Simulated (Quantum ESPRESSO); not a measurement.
# Cd(0001), 4 layers: test of the smearing, part 2 of 3

Which setting serves for Cd(0001), 4 layers? The runs below step through one kind of setting.

Quantum ESPRESSO 7.5; plane-wave DFT, PBE, GBRV ultrasoft pseudopotentials.

So far. Step 2 (SCF with pw.x: mv smearing, 0.01 Ry): Inside the slab this potential holds the local part of the pseudopotentials, which can be repulsive at the nuclei; only its value in the vacuum has a meaning of its own. Step 3 (Ground state: mv smearing, 0.02 Ry): Counted from each run's own zero (the Fermi level), the vacuum level differs from the first run's by -23 meV.

## 4. Ground state: mv smearing, 0.04 Ry

Input file c2.in:

```
&control
  prefix = 'c2'
  outdir = './out'
  pseudo_dir = './pseudo'
  calculation = 'scf'
  tprnfor = .true.
/
&system
  ibrav = 0
  nat = 4
  ntyp = 1
  ecutwfc = 40
  ecutrho = 200
  occupations = 'smearing'
  smearing = 'mv'
  degauss = 0.04
  assume_isolated = 'esm'
  esm_bc = 'bc1'
/
&electrons
  conv_thr = 1e-07
  mixing_beta = 0.4
  electron_maxstep = 120
  mixing_mode = 'local-TF'
/
ATOMIC_SPECIES
  Cd  112.4140  cd_pbe_v1.uspp.F.UPF
CELL_PARAMETERS angstrom
  2.98000000000000 0.00000000000000 0.00000000000000
  1.49000000000000 2.58075570327763 0.00000000000000
  0.00000000000000 0.00000000000000 24.43042000000000
ATOMIC_POSITIONS crystal
  Cd  0.666666666700 0.666666666700 -0.172539399650
  Cd  0.000000000000 0.000000000000 -0.057513133217
  Cd  0.666666666700 0.666666666700 0.057513133217
  Cd  0.000000000000 0.000000000000 0.172539399650
K_POINTS automatic
  12 12 1 0 0 0
```

The run is started by

```sh
$ OMP_NUM_THREADS=1 mpirun -n 4 pw.x -nk 4 -in c2.in > c2.out
```

The log of the run:

```text
[banner, memory and clock lines left out]
Program PWSCF v.7.5 starts
[...]
Message from routine setup:
[...]
number of electrons       =        48.00
     number of Kohn-Sham states=           29
     kinetic-energy cutoff     =      40.0000  Ry
     charge density cutoff     =     200.0000  Ry
[...]
number of k points=    19  Marzari-Vanderbilt smearing, width (Ry)=  0.0400
[...]
Dense  grid:    60663 G-vectors     FFT dimensions: (  27,  27, 216)
[...]
negative rho (up, down):  9.979E-02 0.000E+00
     Starting wfcs are   36 randomized atomic wfcs
[...]
negative rho (up, down):  9.865E-02 0.000E+00
[...]
estimated scf accuracy    <       0.48089933 Ry
[...]
negative rho (up, down):  1.086E-01 0.000E+00
[...]
estimated scf accuracy    <       0.25888614 Ry
[...]
negative rho (up, down):  1.183E-01 0.000E+00
[...]
estimated scf accuracy    <       0.02098677 Ry
[...]
negative rho (up, down):  1.234E-01 0.000E+00
[...]
estimated scf accuracy    <       0.00739608 Ry
[...]
negative rho (up, down):  1.202E-01 0.000E+00
[...]
estimated scf accuracy    <       0.00232672 Ry
[...]
negative rho (up, down):  1.062E-01 0.000E+00
[...]
estimated scf accuracy    <       0.00483176 Ry
[...]
negative rho (up, down):  1.051E-01 0.000E+00
[...]
estimated scf accuracy    <       0.00182781 Ry
[...]
negative rho (up, down):  1.019E-01 0.000E+00
[...]
estimated scf accuracy    <       0.00212276 Ry
[...]
negative rho (up, down):  9.981E-02 0.000E+00
[...]
estimated scf accuracy    <       0.00028508 Ry
[...]
negative rho (up, down):  9.823E-02 0.000E+00
[...]
estimated scf accuracy    <       0.00018344 Ry
[...]
negative rho (up, down):  9.735E-02 0.000E+00
[...]
estimated scf accuracy    <       0.00000894 Ry
[...]
negative rho (up, down):  9.745E-02 0.000E+00
[...]
estimated scf accuracy    <       0.00000542 Ry
[...]
negative rho (up, down):  9.771E-02 0.000E+00
[...]
estimated scf accuracy    <       0.00000150 Ry
[...]
negative rho (up, down):  9.772E-02 0.000E+00
[...]
estimated scf accuracy    <       0.00000015 Ry
[...]
negative rho (up, down):  9.769E-02 0.000E+00
[...]
the Fermi energy is    -3.7785 ev
!    total energy              =    -458.88291011 Ry
     estimated scf accuracy    <       0.00000003 Ry
     smearing contrib. (-TS)   =       0.00241306 Ry
     internal energy E=F+TS    =    -458.88532317 Ry
[...]
one-electron contribution =    7214.28952384 Ry
     hartree contribution      =   -3585.31785270 Ry
     xc contribution           =    -157.44968901 Ry
     ewald contribution        =   -3930.40730530 Ry
     convergence has been achieved in  15 iterations
     negative rho (up, down):  9.769E-02 0.000E+00
[...]
Total force =     0.003867     Total SCF correction =     0.000511
[...]
```

Run time: 42 s. Hardware: 4 MPI ranks of Arm Neoverse V2, shared host; peak memory 0.41 GiB; 2.8 min of CPU time.

Numbers from this step:

* free energy: -6243.4201 eV
* Fermi energy: -3.779 eV
* vacuum line at the lower end of the cell, over the Fermi level: 3.779 eV
* vacuum line at the upper end of the cell, over the Fermi level: 3.778 eV

The program's own clock; routines nest. Time by routine:

| routine | wall time (s) | calls |
| --- | --- | --- |
| PWSCF | 41.48 | 1 |
| electrons | 40.37 | 1 |
| c_bands | 32.07 | 16 |
| cegterg | 27.31 | 80 |
| h_psi | 18.58 | 1079 |
| fftw | 15.17 | 23490 |
| vloc_psi | 15.16 | 1079 |
| mix_rho | 3.61 | 16 |
| sum_band | 3 | 16 |
| ffts | 2.11 | 1750 |
| calbec | 2.02 | 1179 |
| add_vuspsi | 1.7 | 1079 |
| s_psi | 1.66 | 1079 |
| h_psi:calbec | 1.64 | 1079 |

Counted from each run's own zero (the Fermi level), the vacuum level differs from the first run's by +57 meV.

## 5. Self-consistent run: mp smearing, 0.02 Ry

c3.in, as its differences from the input of step 4:

```diff
@@ -1,3 +1,3 @@
 &control
-  prefix = 'c2'
+  prefix = 'c3'
   outdir = './out'
@@ -14,4 +14,4 @@
   occupations = 'smearing'
-  smearing = 'mv'
-  degauss = 0.04
+  smearing = 'mp'
+  degauss = 0.02
   assume_isolated = 'esm'
```

The run is started by

```sh
$ OMP_NUM_THREADS=1 mpirun -n 4 pw.x -nk 4 -in c3.in > c3.out
```

The log of the run:

```text
[banner, memory and clock lines left out]
Program PWSCF v.7.5 starts
[...]
Message from routine setup:
[...]
number of electrons       =        48.00
     number of Kohn-Sham states=           29
     kinetic-energy cutoff     =      40.0000  Ry
     charge density cutoff     =     200.0000  Ry
[...]
number of k points=    19  Methfessel-Paxton smearing, width (Ry)=  0.0200
[...]
Dense  grid:    60663 G-vectors     FFT dimensions: (  27,  27, 216)
[...]
negative rho (up, down):  9.979E-02 0.000E+00
     Starting wfcs are   36 randomized atomic wfcs
[...]
negative rho (up, down):  9.862E-02 0.000E+00
[...]
estimated scf accuracy    <       0.48032504 Ry
[...]
negative rho (up, down):  1.086E-01 0.000E+00
[...]
estimated scf accuracy    <       0.25847802 Ry
[...]
negative rho (up, down):  1.183E-01 0.000E+00
[...]
estimated scf accuracy    <       0.02157718 Ry
[...]
negative rho (up, down):  1.239E-01 0.000E+00
[...]
estimated scf accuracy    <       0.00739940 Ry
[...]
negative rho (up, down):  1.208E-01 0.000E+00
[...]
estimated scf accuracy    <       0.00237485 Ry
[...]
negative rho (up, down):  1.070E-01 0.000E+00
[...]
estimated scf accuracy    <       0.00459339 Ry
[...]
negative rho (up, down):  1.056E-01 0.000E+00
[...]
estimated scf accuracy    <       0.00164005 Ry
[...]
negative rho (up, down):  1.025E-01 0.000E+00
[...]
estimated scf accuracy    <       0.00204850 Ry
[...]
negative rho (up, down):  9.953E-02 0.000E+00
[...]
estimated scf accuracy    <       0.00029632 Ry
[...]
negative rho (up, down):  9.790E-02 0.000E+00
[...]
estimated scf accuracy    <       0.00017471 Ry
[...]
negative rho (up, down):  9.743E-02 0.000E+00
[...]
estimated scf accuracy    <       0.00001552 Ry
[...]
negative rho (up, down):  9.750E-02 0.000E+00
[...]
estimated scf accuracy    <       0.00001601 Ry
[...]
negative rho (up, down):  9.768E-02 0.000E+00
[...]
estimated scf accuracy    <       0.00000271 Ry
[...]
negative rho (up, down):  9.768E-02 0.000E+00
[...]
estimated scf accuracy    <       0.00000307 Ry
[...]
negative rho (up, down):  9.771E-02 0.000E+00
[...]
estimated scf accuracy    <       0.00000020 Ry
[...]
negative rho (up, down):  9.770E-02 0.000E+00
[...]
estimated scf accuracy    <       0.00000064 Ry
[...]
negative rho (up, down):  9.768E-02 0.000E+00
[...]
the Fermi energy is    -3.6867 ev
!    total energy              =    -458.88288563 Ry
     estimated scf accuracy    <       0.00000001 Ry
     smearing contrib. (-TS)   =       0.00017453 Ry
     internal energy E=F+TS    =    -458.88306016 Ry
[...]
one-electron contribution =    7214.38799313 Ry
     hartree contribution      =   -3585.41526426 Ry
     xc contribution           =    -157.44848372 Ry
     ewald contribution        =   -3930.40730530 Ry
     convergence has been achieved in  17 iterations
     negative rho (up, down):  9.768E-02 0.000E+00
[...]
Total force =     0.006570     Total SCF correction =     0.000621
[...]
```

The job ended after 45 s (4 MPI ranks; peak memory 0.4 GiB).

Numbers from this step:

* free energy: -6243.4197 eV
* Fermi energy: -3.687 eV
* vacuum line at the lower end of the cell, over the Fermi level: 3.687 eV
* vacuum line at the upper end of the cell, over the Fermi level: 3.687 eV

The program's own clock; routines nest. Time by routine:

| routine | wall time (s) | calls |
| --- | --- | --- |
| PWSCF | 44.64 | 1 |
| electrons | 43.53 | 1 |
| c_bands | 34.16 | 18 |
| cegterg | 29.17 | 90 |
| h_psi | 19.95 | 1125 |
| fftw | 16.39 | 25398 |
| vloc_psi | 16.3 | 1125 |
| mix_rho | 4.1 | 18 |
| sum_band | 3.36 | 18 |
| ffts | 2.4 | 1994 |
| calbec | 2.17 | 1235 |
| add_vuspsi | 1.82 | 1125 |
| s_psi | 1.77 | 1125 |
| h_psi:calbec | 1.75 | 1125 |

Counted from each run's own zero (the Fermi level), the vacuum level differs from the first run's by -34 meV.

## 6. Ground state: gaussian smearing, 0.01 Ry

c4.in, as its differences from the input of step 5:

```diff
@@ -1,3 +1,3 @@
 &control
-  prefix = 'c3'
+  prefix = 'c4'
   outdir = './out'
@@ -14,4 +14,4 @@
   occupations = 'smearing'
-  smearing = 'mp'
-  degauss = 0.02
+  smearing = 'gaussian'
+  degauss = 0.01
   assume_isolated = 'esm'
```

The run is started by

```sh
$ OMP_NUM_THREADS=1 mpirun -n 4 pw.x -nk 4 -in c4.in > c4.out
```

The log of the run:

```text
[banner, memory and clock lines left out]
Program PWSCF v.7.5 starts
[...]
Message from routine setup:
[...]
number of electrons       =        48.00
     number of Kohn-Sham states=           29
     kinetic-energy cutoff     =      40.0000  Ry
     charge density cutoff     =     200.0000  Ry
[...]
number of k points=    19  Gaussian smearing, width (Ry)=  0.0100
[...]
Dense  grid:    60663 G-vectors     FFT dimensions: (  27,  27, 216)
[...]
negative rho (up, down):  9.979E-02 0.000E+00
     Starting wfcs are   36 randomized atomic wfcs
[...]
negative rho (up, down):  9.860E-02 0.000E+00
[...]
estimated scf accuracy    <       0.47987673 Ry
[...]
negative rho (up, down):  1.086E-01 0.000E+00
[...]
estimated scf accuracy    <       0.25825607 Ry
[...]
negative rho (up, down):  1.182E-01 0.000E+00
[...]
estimated scf accuracy    <       0.02171587 Ry
[...]
negative rho (up, down):  1.238E-01 0.000E+00
[...]
estimated scf accuracy    <       0.00746977 Ry
[...]
negative rho (up, down):  1.207E-01 0.000E+00
[...]
estimated scf accuracy    <       0.00242828 Ry
[...]
negative rho (up, down):  1.068E-01 0.000E+00
[...]
estimated scf accuracy    <       0.00463258 Ry
[...]
negative rho (up, down):  1.056E-01 0.000E+00
[...]
estimated scf accuracy    <       0.00196377 Ry
[...]
negative rho (up, down):  1.024E-01 0.000E+00
[...]
estimated scf accuracy    <       0.00196706 Ry
[...]
negative rho (up, down):  9.980E-02 0.000E+00
[...]
estimated scf accuracy    <       0.00036108 Ry
[...]
negative rho (up, down):  9.815E-02 0.000E+00
[...]
estimated scf accuracy    <       0.00016918 Ry
[...]
negative rho (up, down):  9.746E-02 0.000E+00
[...]
estimated scf accuracy    <       0.00001134 Ry
[...]
negative rho (up, down):  9.751E-02 0.000E+00
[...]
estimated scf accuracy    <       0.00001319 Ry
[...]
negative rho (up, down):  9.771E-02 0.000E+00
[...]
estimated scf accuracy    <       0.00000228 Ry
[...]
negative rho (up, down):  9.769E-02 0.000E+00
[...]
estimated scf accuracy    <       0.00000121 Ry
[...]
negative rho (up, down):  9.771E-02 0.000E+00
[...]
estimated scf accuracy    <       0.00000015 Ry
[...]
negative rho (up, down):  9.770E-02 0.000E+00
[...]
estimated scf accuracy    <       0.00000031 Ry
[...]
negative rho (up, down):  9.768E-02 0.000E+00
[...]
the Fermi energy is    -3.7171 ev
!    total energy              =    -458.88322959 Ry
     estimated scf accuracy    <       0.00000003 Ry
     smearing contrib. (-TS)   =      -0.00068144 Ry
     internal energy E=F+TS    =    -458.88254815 Ry
[...]
one-electron contribution =    7214.40882701 Ry
     hartree contribution      =   -3585.43506806 Ry
     xc contribution           =    -157.44900180 Ry
     ewald contribution        =   -3930.40730530 Ry
     convergence has been achieved in  17 iterations
     negative rho (up, down):  9.768E-02 0.000E+00
[...]
Total force =     0.006637     Total SCF correction =     0.000392
[...]
```

The job ended after 45 s (4 MPI ranks; peak memory 0.41 GiB).

Read from the output:

```
free energy                                                    : -6243.4244 eV
energy at zero smearing                                        : -6243.4198 eV
Fermi energy                                                   : -3.717 eV
vacuum line at the lower end of the cell, over the Fermi level : 3.717 eV
vacuum line at the upper end of the cell, over the Fermi level : 3.717 eV
```

The program's own clock; routines nest. Time by routine:

| routine | wall time (s) | calls |
| --- | --- | --- |
| PWSCF | 44.64 | 1 |
| electrons | 43.52 | 1 |
| c_bands | 34.25 | 18 |
| cegterg | 29.12 | 90 |
| h_psi | 19.9 | 1132 |
| fftw | 16.32 | 25390 |
| vloc_psi | 16.26 | 1132 |
| mix_rho | 4 | 18 |
| sum_band | 3.36 | 18 |
| ffts | 2.33 | 1944 |
| calbec | 2.17 | 1242 |
| add_vuspsi | 1.81 | 1132 |
| s_psi | 1.77 | 1132 |
| h_psi:calbec | 1.74 | 1132 |

Counted from each run's own zero (the Fermi level), the vacuum level differs from the first run's by -4 meV.

## 7. SCF with pw.x: gaussian smearing, 0.03 Ry

c5.in, as its differences from the input of step 6:

```diff
@@ -1,3 +1,3 @@
 &control
-  prefix = 'c4'
+  prefix = 'c5'
   outdir = './out'
@@ -15,3 +15,3 @@
   smearing = 'gaussian'
-  degauss = 0.01
+  degauss = 0.03
   assume_isolated = 'esm'
```

The run is started by

```sh
$ OMP_NUM_THREADS=1 mpirun -n 4 pw.x -nk 4 -in c5.in > c5.out
```

The log of the run:

```text
[banner, memory and clock lines left out]
Program PWSCF v.7.5 starts
[...]
Message from routine setup:
[...]
number of electrons       =        48.00
     number of Kohn-Sham states=           29
     kinetic-energy cutoff     =      40.0000  Ry
     charge density cutoff     =     200.0000  Ry
[...]
number of k points=    19  Gaussian smearing, width (Ry)=  0.0300
[...]
Dense  grid:    60663 G-vectors     FFT dimensions: (  27,  27, 216)
[...]
negative rho (up, down):  9.979E-02 0.000E+00
     Starting wfcs are   36 randomized atomic wfcs
[...]
negative rho (up, down):  9.879E-02 0.000E+00
[...]
estimated scf accuracy    <       0.48058731 Ry
[...]
negative rho (up, down):  1.090E-01 0.000E+00
[...]
estimated scf accuracy    <       0.25906533 Ry
[...]
negative rho (up, down):  1.184E-01 0.000E+00
[...]
estimated scf accuracy    <       0.02132354 Ry
[...]
negative rho (up, down):  1.236E-01 0.000E+00
[...]
estimated scf accuracy    <       0.00737833 Ry
[...]
negative rho (up, down):  1.205E-01 0.000E+00
[...]
estimated scf accuracy    <       0.00242288 Ry
[...]
negative rho (up, down):  1.070E-01 0.000E+00
[...]
estimated scf accuracy    <       0.00467794 Ry
[...]
negative rho (up, down):  1.054E-01 0.000E+00
[...]
estimated scf accuracy    <       0.00167629 Ry
[...]
negative rho (up, down):  1.023E-01 0.000E+00
[...]
estimated scf accuracy    <       0.00221662 Ry
[...]
negative rho (up, down):  9.998E-02 0.000E+00
[...]
estimated scf accuracy    <       0.00025281 Ry
[...]
negative rho (up, down):  9.802E-02 0.000E+00
[...]
estimated scf accuracy    <       0.00018525 Ry
[...]
negative rho (up, down):  9.738E-02 0.000E+00
[...]
estimated scf accuracy    <       0.00001877 Ry
[...]
negative rho (up, down):  9.744E-02 0.000E+00
[...]
estimated scf accuracy    <       0.00000843 Ry
[...]
negative rho (up, down):  9.771E-02 0.000E+00
[...]
estimated scf accuracy    <       0.00000210 Ry
[...]
negative rho (up, down):  9.771E-02 0.000E+00
[...]
estimated scf accuracy    <       0.00000054 Ry
[...]
negative rho (up, down):  9.768E-02 0.000E+00
[...]
the Fermi energy is    -3.7502 ev
!    total energy              =    -458.88582174 Ry
     estimated scf accuracy    <       0.00000005 Ry
     smearing contrib. (-TS)   =      -0.00591404 Ry
     internal energy E=F+TS    =    -458.87990770 Ry
[...]
one-electron contribution =    7214.35272529 Ry
     hartree contribution      =   -3585.37513601 Ry
     xc contribution           =    -157.45019168 Ry
     ewald contribution        =   -3930.40730530 Ry
     convergence has been achieved in  15 iterations
     negative rho (up, down):  9.768E-02 0.000E+00
[...]
Total force =     0.005720     Total SCF correction =     0.000755
[...]
```

Wall time 40 s (4 MPI ranks); peak memory 0.52 GiB; 2.6 min of CPU time.

Numbers from this step:

* free energy: -6243.4597 eV
* energy at zero smearing: -6243.4194 eV
* Fermi energy: -3.750 eV
* vacuum line at the lower end of the cell, over the Fermi level: 3.750 eV
* vacuum line at the upper end of the cell, over the Fermi level: 3.750 eV

The program's own clock; routines nest. Time by routine:

| routine | wall time (s) | calls |
| --- | --- | --- |
| PWSCF | 39.18 | 1 |
| electrons | 38.08 | 1 |
| c_bands | 29.88 | 16 |
| cegterg | 25.73 | 80 |
| h_psi | 17.54 | 1080 |
| fftw | 14.39 | 22184 |
| vloc_psi | 14.3 | 1080 |
| mix_rho | 3.51 | 16 |
| sum_band | 2.99 | 16 |
| ffts | 2.05 | 1702 |
| calbec | 1.94 | 1180 |
| add_vuspsi | 1.62 | 1080 |
| s_psi | 1.58 | 1080 |
| h_psi:calbec | 1.55 | 1080 |

Counted from each run's own zero (the Fermi level), the vacuum level differs from the first run's by +29 meV.

## 8. Ground state: fd smearing, 0.002 Ry

c6.in, as its differences from the input of step 7:

```diff
@@ -1,3 +1,3 @@
 &control
-  prefix = 'c5'
+  prefix = 'c6'
   outdir = './out'
@@ -14,4 +14,4 @@
   occupations = 'smearing'
-  smearing = 'gaussian'
-  degauss = 0.03
+  smearing = 'fd'
+  degauss = 0.002
   assume_isolated = 'esm'
```

The run is started by

```sh
$ OMP_NUM_THREADS=1 mpirun -n 4 pw.x -nk 4 -in c6.in > c6.out
```

The log of the run:

```text
[banner, memory and clock lines left out]
Program PWSCF v.7.5 starts
[...]
Message from routine setup:
[...]
number of electrons       =        48.00
     number of Kohn-Sham states=           29
     kinetic-energy cutoff     =      40.0000  Ry
     charge density cutoff     =     200.0000  Ry
[...]
number of k points=    19  Fermi-Dirac smearing, width (Ry)=  0.0020
[...]
Dense  grid:    60663 G-vectors     FFT dimensions: (  27,  27, 216)
[...]
negative rho (up, down):  9.979E-02 0.000E+00
     Starting wfcs are   36 randomized atomic wfcs
[...]
negative rho (up, down):  9.854E-02 0.000E+00
[...]
estimated scf accuracy    <       0.48083162 Ry
[...]
negative rho (up, down):  1.086E-01 0.000E+00
[...]
estimated scf accuracy    <       0.25864468 Ry
[...]
negative rho (up, down):  1.185E-01 0.000E+00
[...]
estimated scf accuracy    <       0.02191362 Ry
[...]
negative rho (up, down):  1.240E-01 0.000E+00
[...]
estimated scf accuracy    <       0.00793429 Ry
[...]
negative rho (up, down):  1.207E-01 0.000E+00
[...]
estimated scf accuracy    <       0.00238821 Ry
[...]
negative rho (up, down):  1.069E-01 0.000E+00
[...]
estimated scf accuracy    <       0.00490354 Ry
[...]
negative rho (up, down):  1.059E-01 0.000E+00
[...]
estimated scf accuracy    <       0.00184347 Ry
[...]
negative rho (up, down):  1.026E-01 0.000E+00
[...]
estimated scf accuracy    <       0.00183322 Ry
[...]
negative rho (up, down):  1.001E-01 0.000E+00
[...]
estimated scf accuracy    <       0.00032286 Ry
[...]
negative rho (up, down):  9.839E-02 0.000E+00
[...]
estimated scf accuracy    <       0.00020604 Ry
[...]
negative rho (up, down):  9.751E-02 0.000E+00
[...]
estimated scf accuracy    <       0.00001258 Ry
[...]
negative rho (up, down):  9.759E-02 0.000E+00
[...]
estimated scf accuracy    <       0.00000418 Ry
[...]
negative rho (up, down):  9.778E-02 0.000E+00
[...]
estimated scf accuracy    <       0.00000271 Ry
[...]
negative rho (up, down):  9.774E-02 0.000E+00
[...]
estimated scf accuracy    <       0.00000044 Ry
[...]
negative rho (up, down):  9.773E-02 0.000E+00
[...]
estimated scf accuracy    <       0.00000012 Ry
[...]
negative rho (up, down):  9.768E-02 0.000E+00
[...]
the Fermi energy is    -3.7399 ev
!    total energy              =    -458.88293334 Ry
     estimated scf accuracy    <       0.00000004 Ry
     smearing contrib. (-TS)   =      -0.00026953 Ry
     internal energy E=F+TS    =    -458.88266381 Ry
[...]
one-electron contribution =    7214.41464393 Ry
     hartree contribution      =   -3585.44087453 Ry
     xc contribution           =    -157.44912791 Ry
     ewald contribution        =   -3930.40730530 Ry
     convergence has been achieved in  16 iterations
     negative rho (up, down):  9.768E-02 0.000E+00
[...]
Total force =     0.007181     Total SCF correction =     0.000369
[...]
```

Run time: 42 s. Hardware: 4 MPI ranks; peak memory 0.51 GiB; 2.8 min of CPU time.

This step gave:

| Quantity | Value |
| --- | --- |
| free energy | -6243.4204 eV |
| energy at zero smearing | -6243.4185 eV |
| Fermi energy | -3.740 eV |
| vacuum line at the lower end of the cell, over the Fermi level | 3.740 eV |
| vacuum line at the upper end of the cell, over the Fermi level | 3.740 eV |

The program's own clock; routines nest. Time by routine:

| routine | wall time (s) | calls |
| --- | --- | --- |
| PWSCF | 41.54 | 1 |
| electrons | 40.44 | 1 |
| c_bands | 31.72 | 17 |
| cegterg | 26.94 | 85 |
| h_psi | 18.37 | 1102 |
| fftw | 15.08 | 23505 |
| vloc_psi | 14.98 | 1102 |
| mix_rho | 3.77 | 17 |
| sum_band | 3.16 | 17 |
| ffts | 2.2 | 1839 |
| calbec | 2.03 | 1207 |
| add_vuspsi | 1.69 | 1102 |
| s_psi | 1.65 | 1102 |
| h_psi:calbec | 1.62 | 1102 |

Counted from each run's own zero (the Fermi level), the vacuum level differs from the first run's by +19 meV.

(Continued in part 3 of 3.)

[Logs are printed without paths, hosts, clocks, repeated set-up lines and the standing remarks that a program may print on its own settings, such as how far it seeks lower states.]

[Hosts, paths, dates, database ids (printed as entryN), source tags and the programs' standing remarks are cut or masked in the printed files.]

[Maps of the electrostatic potential energy from the unnamed code leave out the sawtooth potential of an applied field or a dipole correction, so their vacuum need not be flat; planar profiles and work functions include it.]
